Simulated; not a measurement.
**What do other settings change for liquid Al at 1500 K (239 atoms)?**

Density of this cell: 2.25 g/cm³. The cell holds 239 atoms: 239 Al. Its edges and angles: a = 16.808 Å, b = 16.808 Å, c = 16.808 Å, α = 90.0°, β = 90.0°, γ = 90.0°. 239 atoms (239 Al) placed at random at 2.39 g/cm³, melted at 1500 K for 10 ps at fixed volume with the Finnis-Sinclair Al potential (Mendelev, file Al_mm.eam.fs of the LAMMPS distribution). Snapshot at the end of a hold of 10 ps at 1500 K and zero pressure.

Geometry: as built.

Reference run: Kohn-Sham DFT, PBE, PAW (set soft_2), plane waves (unnamed code), cutoff 420 eV, Γ point, cold smearing of 0.15 eV.

```
r.m.s. force component                           : 0.9834 eV/Å
pressure                                         : 1.85 GPa
spacing of highest filled and lowest empty level : 0.0177 eV
SCF cycles                                       : 9
time                                             : 2.4 min on 4 threads of Arm Neoverse V2, shared host
```

**Question.** The same geometry is run again with each of these changes. How far do the results move, and how long does each run take?
- spin polarised
- cutoff 200 eV
- support functions medium
- functional BLYP
- functional r2SCAN (500 eV)
- cutoff 300 eV
- support functions high
- basis.ecutrho_ratio = 8

Each row is set against the plane-wave reference (Kohn-Sham DFT, PBE, PAW (set soft_2), plane waves; r.m.s. force component 0.983 eV/Å). Energies are set beside the reference only for runs with its functional, potentials and electron count. The program adds a Pulay correction for the finite basis to its stress, so pressure follows the cutoff otherwise than in a code without one. Times are for 4 threads of Arm Neoverse V2, shared host. The reference's time includes grids, which some other runs skip.

```tsv
run	Δ force, r.m.s. (meV/Å)	share of r.m.s. force (%)	Δ energy (meV/atom)	Δ pressure (GPa)	cycles	time	host memory (GiB)
reference	-	-	-	-	9	2.4 min	6.8
spin polarised §	0.004	4.0e-4	0	0	14	5.7 min	11
cutoff 200 eV	106	10.8	258	2.11	10	50 s	2.6
support functions medium	0.322	0.0327	-0.601	-0.0023	12	2.8 min	5.1
functional BLYP	97.2	9.89	-	3.30	10	2.3 min	6.8
functional r2SCAN (500 eV)	51.7	5.25	-	-1.38	8	4.7 min	13
cutoff 300 eV	12.4	1.26	29.7	0.226	9	92 s	4.3
support functions high	0.215	0.0219	-0.603	-0.0038	18	11 min	11
basis.ecutrho_ratio = 8	0.001	1.0e-4	-6.0e-4	0	9	2.7 min	8.5
```

§ No starting moments were typed, so this run doesn't test for magnetism.

Basis.ecutrho_ratio = 8 had no effect here: forces stay within 0.002 meV/Å and the energy within 0.002 meV/atom. Among the changes of functional, dispersion, potentials or spin set against this reference that can be judged, functional BLYP moves the forces most, by 97 meV/Å r.m.s. (9.9 %). Left aside, for changing more than the model or being in doubt: spin polarised (0.004 meV/Å). Among numerical settings that move the forces the force difference runs from 0.21 meV/Å (support functions high) to 106 meV/Å (cutoff 200 eV). Differences between support functions and plane waves include what basis error the plane-wave run still has. The electron count is odd and the run has no spin polarisation, so levels at the top are partly filled by construction.

[Logs are printed without paths, hosts, clocks, repeated set-up lines and the standing remarks that a program may print on its own settings, such as how far it seeks lower states.]

[Hosts, paths, dates, database ids (printed as entryN), source tags and the programs' standing remarks are cut or masked in the printed files.]
